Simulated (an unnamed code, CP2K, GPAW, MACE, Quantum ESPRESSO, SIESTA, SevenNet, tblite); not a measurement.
# Random packing of Ge3N4 (70 atoms) in CP2K, part 2 of 2

Wanted: CP2K inputs and outputs for random packing of Ge3N4 (70 atoms), checked against a plane-wave reference.

Program: CP2K 2026.2; the method stands at each step. Banners, paths, timers and routine set-up lines are dropped from the logs unmarked, and long logs keep their key lines alone; longer cuts are marked.

So far. Step 2 (PBE, DZVP-MOLOPT-SR, 600/50 Ry, diagonalisation): Forces lie 6.7 % from the reference's. Step 3 (PBE, SZV-MOLOPT-SR, 600/50 Ry, diagonalisation): Against the first run (6.7 %), the force difference from the reference is 49 %, with 280 basis functions against 910: the smaller basis costs accuracy.

## 4. PBE, DZVP-MOLOPT-SR, 210/50 Ry, diagonalisation

Method: Kohn-Sham DFT, PBE, GTH-PBE pseudopotentials, Gaussian and plane waves, DZVP-MOLOPT-SR-GTH, diagonalisation.

Contents of input.inp:

```
&GLOBAL
  PROJECT cell
  RUN_TYPE ENERGY_FORCE
  PRINT_LEVEL LOW
&END GLOBAL
&FORCE_EVAL
  METHOD QS
  STRESS_TENSOR ANALYTICAL
  &DFT
    BASIS_SET_FILE_NAME BASIS_MOLOPT
    POTENTIAL_FILE_NAME GTH_POTENTIALS
    &MGRID
      CUTOFF 210
      REL_CUTOFF 50
    &END MGRID
    &QS
      EPS_DEFAULT 1.0E-12
    &END QS
    &SCF
      SCF_GUESS ATOMIC
      EPS_SCF 5.0E-06
      MAX_SCF 200
      ADDED_MOS 14
      &DIAGONALIZATION
        ALGORITHM STANDARD
      &END DIAGONALIZATION
      &SMEAR ON
        METHOD FERMI_DIRAC
        ELECTRONIC_TEMPERATURE [K] 580
      &END SMEAR
      &MIXING
        METHOD BROYDEN_MIXING
        ALPHA 0.3
        NBROYDEN 12
      &END MIXING
      &PRINT
        &RESTART OFF
        &END RESTART
      &END PRINT
    &END SCF
    &XC
      &XC_FUNCTIONAL PBE
      &END XC_FUNCTIONAL
    &END XC
    &PRINT
      &MULLIKEN ON
      &END MULLIKEN
      &HIRSHFELD ON
        SHAPE_FUNCTION DENSITY
      &END HIRSHFELD
      &MO ON
        EIGENVALUES T
        OCCUPATION_NUMBERS T
        MO_INDEX_RANGE 149 172
        &EACH
          QS_SCF 0
        &END EACH
        ADD_LAST NUMERIC
      &END MO
    &END PRINT
  &END DFT
  &SUBSYS
    &CELL
      A 9.94600 0.00000 0.00000
      B 0.00000 9.94600 0.00000
      C 0.00000 0.00000 9.94600
    &END CELL
    &TOPOLOGY
      COORD_FILE_NAME structure.xyz
      COORD_FILE_FORMAT XYZ
    &END TOPOLOGY
    &KIND Ge
      BASIS_SET DZVP-MOLOPT-SR-GTH-q4
      POTENTIAL GTH-PBE-q4
    &END KIND
    &KIND N
      BASIS_SET DZVP-MOLOPT-SR-GTH-q5
      POTENTIAL GTH-PBE-q5
    &END KIND
  &END SUBSYS
  &PRINT
    &FORCES ON
    &END FORCES
    &STRESS_TENSOR ON
    &END STRESS_TENSOR
  &END PRINT
&END FORCE_EVAL
```

Contents of structure.xyz:

```xyz
70

Ge 4.22596 0.14163 6.41079
Ge 2.42951 5.58408 8.95180
Ge 4.37415 8.55744 3.12672
Ge 2.83262 2.91537 8.44933
Ge 0.16829 0.73481 8.29218
Ge 8.36787 0.99380 0.48536
Ge 7.44597 2.05882 4.80362
Ge 9.21387 4.03221 2.26819
Ge 6.85220 7.46766 4.60052
Ge 1.79993 3.42640 6.01295
Ge 6.27971 5.80061 8.08272
Ge 8.54292 6.27483 6.31750
Ge 8.69310 9.25028 2.99206
Ge 1.27836 6.42114 1.58818
Ge 9.10397 2.72610 6.77860
Ge 7.58184 4.73817 0.30803
Ge 6.44501 1.50344 2.25088
Ge 5.72452 4.03360 5.45717
Ge 1.55595 0.95412 1.38737
Ge 7.54265 7.86460 0.75192
[... 46 atom lines left out ...]
N 7.63236 2.99902 3.11837
N 1.51786 5.45031 6.66422
N 0.34155 2.13948 0.25223
N 6.38096 9.61291 2.50351
```

Command:

```bash
$ OMP_NUM_THREADS=2 cp2k.psmp -i input.inp > output.txt
```

Numbers of over 12 decimals in the logs are rounded to 6 here.

The program printed:

```text
CP2K| version string:                                       CP2K version 2026.2
 CP2K| Input file name                                                 input.inp
 GLOBAL| Basis set file name                                        BASIS_MOLOPT
 GLOBAL| Potential file name                                      GTH_POTENTIALS
 GLOBAL| Run type                                                   ENERGY_FORCE
 GLOBAL| Total number of message passing processes                             1
 GLOBAL| Number of threads for this process                                    2
[... lines left out ...]
                        Smear method:                                FERMI_DIRAC
[... lines left out ...]
 Number of electrons:                                                        320
[... lines left out ...]
  Step     Update method    Convergence         Total energy    Change
[... lines left out ...]
  *** SCF run converged in    34 steps ***
[... lines left out ...]
  Fermi energy:                                                 0.163866
  Total energy:                                              -511.345628
  Total energy (extrapolated to T->0):                       -511.338924
[... lines left out ...]
 MO| E(Fermi):            0.163866 a.u.          4.459020 eV
[... lines left out ...]
     70       N      2       5.000          5.223                        -0.223
  Total Charge                                                           -0.000
 !-----------------------------------------------------------------------------!
 ENERGY| Total FORCE_EVAL ( QS ) energy [hartree]           -511.345628
 FORCES| Atomic forces [hartree/bohr]
 FORCES|   Atom     x               y               z               |f|
 FORCES|      1 -9.82155254E-03  4.47888420E-02 -4.35150457E-02   6.32144166E-02
 FORCES|      2 -3.85300914E-02 -1.41994676E-02 -1.27616586E-02   4.30006134E-02
 FORCES|      3 -1.64934717E-03  1.59242792E-02  1.93686469E-02   2.51286190E-02
[...]
FORCES|     69 -2.46969161E-02 -1.96342963E-02 -2.53002841E-02   4.04419044E-02
 FORCES|     70  1.83387305E-02 -5.74481237E-02  8.11934176E-03   6.08483333E-02
 FORCES| Sum    -7.30538418E-03 -1.02420780E-02 -2.90157883E-03
 FORCES| Total atomic force                                       1.29107691E-02
 STRESS| Analytical stress tensor [bar]
 STRESS|                        x                   y                   z
 STRESS|      x       -4.97639930637E+04  -9.25091829612E+03   5.26256582152E+03
 STRESS|      y       -9.25091829612E+03  -4.16995000021E+04  -6.28651423313E+03
 STRESS|      z        5.26256582152E+03  -6.28651423313E+03  -2.53700852687E+04
 STRESS| 1/3 Trace                                            -3.89445261115E+04
```

Compared with the plane-wave run:

* r.m.s. force component: 1.165 eV/Å
* r.m.s. difference of force components: 87.18 meV/Å
* longest difference of force vectors: 310 meV/Å
* force difference over r.m.s. force: 7.592 %
* slope of forces against the reference's: 1.012
* correlation of force components: 0.9973
* pressure: -3.894 GPa
* pressure difference: 1.619 GPa
* energy less the same-level run's: -0.5096 meV/atom
* r.m.s. force difference from the same-level run: 39.6 meV/Å

This is a coarse setting, run to see what it loses.

Against the first run (6.7 %), the force difference from the reference is 7.6 %: the grid matters here.

The forces add up to 0.66 eV/Å instead of zero, usually a sign of too coarse a grid.

## 5. PBE+D3(BJ), DZVP-MOLOPT-SR, 600/50 Ry, diagonalisation

Method: Kohn-Sham DFT, PBE+D3(BJ), GTH-PBE pseudopotentials, Gaussian and plane waves, DZVP-MOLOPT-SR-GTH, diagonalisation.

Edit input.inp of step 4 so:

```diff
@@ -12,4 +12,5 @@
     &MGRID
-      CUTOFF 210
+      CUTOFF 600
       REL_CUTOFF 50
+      NGRIDS 5
     &END MGRID
@@ -43,2 +44,10 @@
       &END XC_FUNCTIONAL
+      &VDW_POTENTIAL
+        POTENTIAL_TYPE PAIR_POTENTIAL
+        &PAIR_POTENTIAL
+          TYPE DFTD3(BJ)
+          PARAMETER_FILE_NAME dftd3.dat
+          REFERENCE_FUNCTIONAL PBE
+        &END PAIR_POTENTIAL
+      &END VDW_POTENTIAL
     &END XC
@@ -67,6 +76,6 @@
     &END CELL
-    &TOPOLOGY
-      COORD_FILE_NAME structure.xyz
-      COORD_FILE_FORMAT XYZ
-    &END TOPOLOGY
+    &COORD
+      SCALED
+[... 70 atom lines left out: the same atoms as in the first run ...]
+    &END COORD
     &KIND Ge
```

Command:

```bash
$ OMP_NUM_THREADS=1 mpirun -np 4 cp2k.psmp -i input.inp > output.txt
```

The program printed:

```text
CP2K| version string:                                       CP2K version 2026.2
 CP2K| Input file name                                                 input.inp
 GLOBAL| Basis set file name                                        BASIS_MOLOPT
 GLOBAL| Potential file name                                      GTH_POTENTIALS
 GLOBAL| Run type                                                   ENERGY_FORCE
 GLOBAL| Total number of message passing processes                             4
 GLOBAL| Number of threads for this process                                    1
 TOTAL NUMBERS AND MAXIMUM NUMBERS
  Total number of            - Atomic kinds:                                   2
                             - Atoms:                                         70
[... lines left out ...]
                        Smear method:                                FERMI_DIRAC
[... lines left out ...]
 Number of electrons:                                                        320
[... lines left out ...]
  Step     Update method    Convergence         Total energy    Change
[... lines left out ...]
  *** SCF run converged in    34 steps ***
[... lines left out ...]
  Fermi energy:                                                 0.163863
  Total energy:                                              -511.898807
  Total energy (extrapolated to T->0):                       -511.892105
[... lines left out ...]
 MO| E(Fermi):            0.163863 a.u.          4.458929 eV
[... lines left out ...]
 !-----------------------------------------------------------------------------!
 !-----------------------------------------------------------------------------!
                           Hirshfeld Charges
  #Atom  Element  Kind  Ref Charge     Population                    Net charge
      1       Ge     1       4.000          3.724                         0.276
      2       Ge     1       4.000          3.781                         0.219
      3       Ge     1       4.000          3.682                         0.318
[...]
69       N      2       5.000          5.209                        -0.209
     70       N      2       5.000          5.223                        -0.223
  Total Charge                                                           -0.000
 !-----------------------------------------------------------------------------!
 ENERGY| Total FORCE_EVAL ( QS ) energy [hartree]           -511.898807
 FORCES| Atomic forces [hartree/bohr]
 FORCES|   Atom     x               y               z               |f|
 FORCES|      1 -9.20714407E-03  4.46138307E-02 -4.35725855E-02   6.30375729E-02
 FORCES|      2 -3.67567653E-02 -1.48456504E-02 -1.52515841E-02   4.24742740E-02
 FORCES|      3 -3.59763482E-03  1.71185598E-02  2.00588642E-02   2.66147722E-02
[...]
FORCES|     69 -2.32242287E-02 -1.69835106E-02 -2.29071429E-02   3.67769171E-02
 FORCES|     70  1.65000891E-02 -5.57999783E-02  6.41589023E-03   5.85410469E-02
 FORCES| Sum    -1.52667292E-04 -3.89431640E-04  2.72740726E-05
 FORCES| Total atomic force                                       4.19175595E-04
 STRESS| Analytical stress tensor [bar]
 STRESS|                        x                   y                   z
 STRESS|      x       -6.44111980269E+04  -9.21944497228E+03   3.84549297014E+03
 STRESS|      y       -9.21944497228E+03  -5.83254710726E+04  -6.45700126316E+03
 STRESS|      z        3.84549297014E+03  -6.45700126316E+03  -4.28931874112E+04
 STRESS| 1/3 Trace                                            -5.52099521702E+04
```

Against the reference:

```yaml
r_m_s_force_component: 1.157 eV/Å
r_m_s_difference_of_force_components: 92.1 meV/Å
longest_difference_of_force_vectors: 495.3 meV/Å
force_difference_over_r_m_s_force: 8.021 %
slope_of_forces_against_the_reference_s: 1.004
correlation_of_force_components: 0.9968
pressure: -5.521 GPa
pressure_difference: -0.0075 GPa
```

Against the first run (6.7 %), the force difference from the reference is 8.0 %; the model has changed, so this is no error of the program alone.

## 6. The ladder

Differences are against the plane-wave reference, forces as r.m.s. over components; share is that over the reference's r.m.s. force, slope the least-squares factor from reference forces to these. Total energies of different programs have different zeros and aren't compared.

```
                                                          run  Δ force, r.m.s. (meV/Å)  share (%)  slope  Δ pressure (GPa)  cores  CPU time  memory (GiB)
                                                    reference                        -          -      -                 -      4      36 s           1.4
         CP2K PBE, DZVP-MOLOPT-SR, 600/50 Ry, diagonalisation                     76.4       6.66  1.015              1.60      4         -             -
 CP2K PBE, SZV-MOLOPT-SR, 600/50 Ry, diagonalisation (coarse)                      564       49.2  1.153              8.98      2         -             -
CP2K PBE, DZVP-MOLOPT-SR, 210/50 Ry, diagonalisation (coarse)                     87.2       7.59  1.012              1.62      2         -             -
  CP2K PBE+D3(BJ), DZVP-MOLOPT-SR, 600/50 Ry, diagonalisation                     92.1       8.02  1.004           -0.0075      4         -             -
```

Rows marked coarse were listed beforehand as settings not expected to be converged; some can still land near the reference.

CPU time is summed over cores on a shared host, where runs went side by side, so it is rough. Memory under MPI is the largest rank's times the ranks.

Mean charges by element (e), by run and scheme:

```
                                                        run     scheme     Ge      N
                                                  reference     Löwdin  +0.73  -0.49
       CP2K PBE, DZVP-MOLOPT-SR, 600/50 Ry, diagonalisation   Mulliken  +0.56  -0.42
       CP2K PBE, DZVP-MOLOPT-SR, 600/50 Ry, diagonalisation  Hirshfeld  +0.26  -0.19
CP2K PBE+D3(BJ), DZVP-MOLOPT-SR, 600/50 Ry, diagonalisation   Mulliken  +0.56  -0.42
CP2K PBE+D3(BJ), DZVP-MOLOPT-SR, 600/50 Ry, diagonalisation  Hirshfeld  +0.26  -0.19
```

The reference's Löwdin charges lack the electrons that the projection spills, 0.033 e an atom on average.

Within one program, basis, potentials and functional, energies share a zero. Each run against its twin at the usual cutoff or grid and solver:

```
                                                 run                                        twin  Δ energy (meV/atom)  Δ force, r.m.s. (meV/Å)
CP2K PBE, DZVP-MOLOPT-SR, 210/50 Ry, diagonalisation  DZVP-MOLOPT-SR, 600/50 Ry, diagonalisation               -0.510                     39.6
```

Further runs of this program without a result: CP2K GFN1-xTB, diagonalisation (not converged).

## 7. Summary of results

```yaml
nearest_in_forces: CP2K PBE, DZVP-MOLOPT-SR, 600/50 Ry, diagonalisation, 6.7 %
```

The PBE run in local orbitals, coarse settings apart, differs by 6.7 % (CP2K PBE, DZVP-MOLOPT-SR, 600/50 Ry, diagonalisation); basis, grid and potentials can all enter. Rows with another functional or a dispersion term differ by 8.0 % (CP2K PBE+D3(BJ), DZVP-MOLOPT-SR, 600/50 Ry, diagonalisation), which mixes the change of model with differences of basis and potentials. Runs with settings chosen to be coarse differ by 7.6 % (CP2K PBE, DZVP-MOLOPT-SR, 210/50 Ry, diagonalisation) to 49 % (CP2K PBE, SZV-MOLOPT-SR, 600/50 Ry, diagonalisation), their programs' other errors included. In pressure, CP2K PBE, SZV-MOLOPT-SR, 600/50 Ry, diagonalisation misses by +9.0 GPa, at the same functional. Charges hang on scheme and program or settings: among these rows the mean for Ge runs from +0.26 to +0.73 e. The potentials hold different valence shells: 620 electrons in the reference, 320 in CP2K with SZV-MOLOPT-SR; this bears on differences. The reference's pressure of -5.5 GPa belongs to a cell and atoms that aren't relaxed at this level. The electronic-structure runs sample only Γ, in a cell whose shortest periodic width is 10 Å, which is coarse for a cell with partly filled levels.

[Also dropped from logs without a mark: logging warnings of Python, and SIESTA's first energy breakdown and zero terms.]

[Logs are printed without paths, hosts, clocks, repeated set-up lines and the standing remarks that a program may print on its own settings, such as how far it seeks lower states.]

[Hosts, paths, dates, database ids (printed as entryN), source tags and the programs' standing remarks are cut or masked in the printed files.]

[This study's Quantum ESPRESSO runs used version 7.5.]
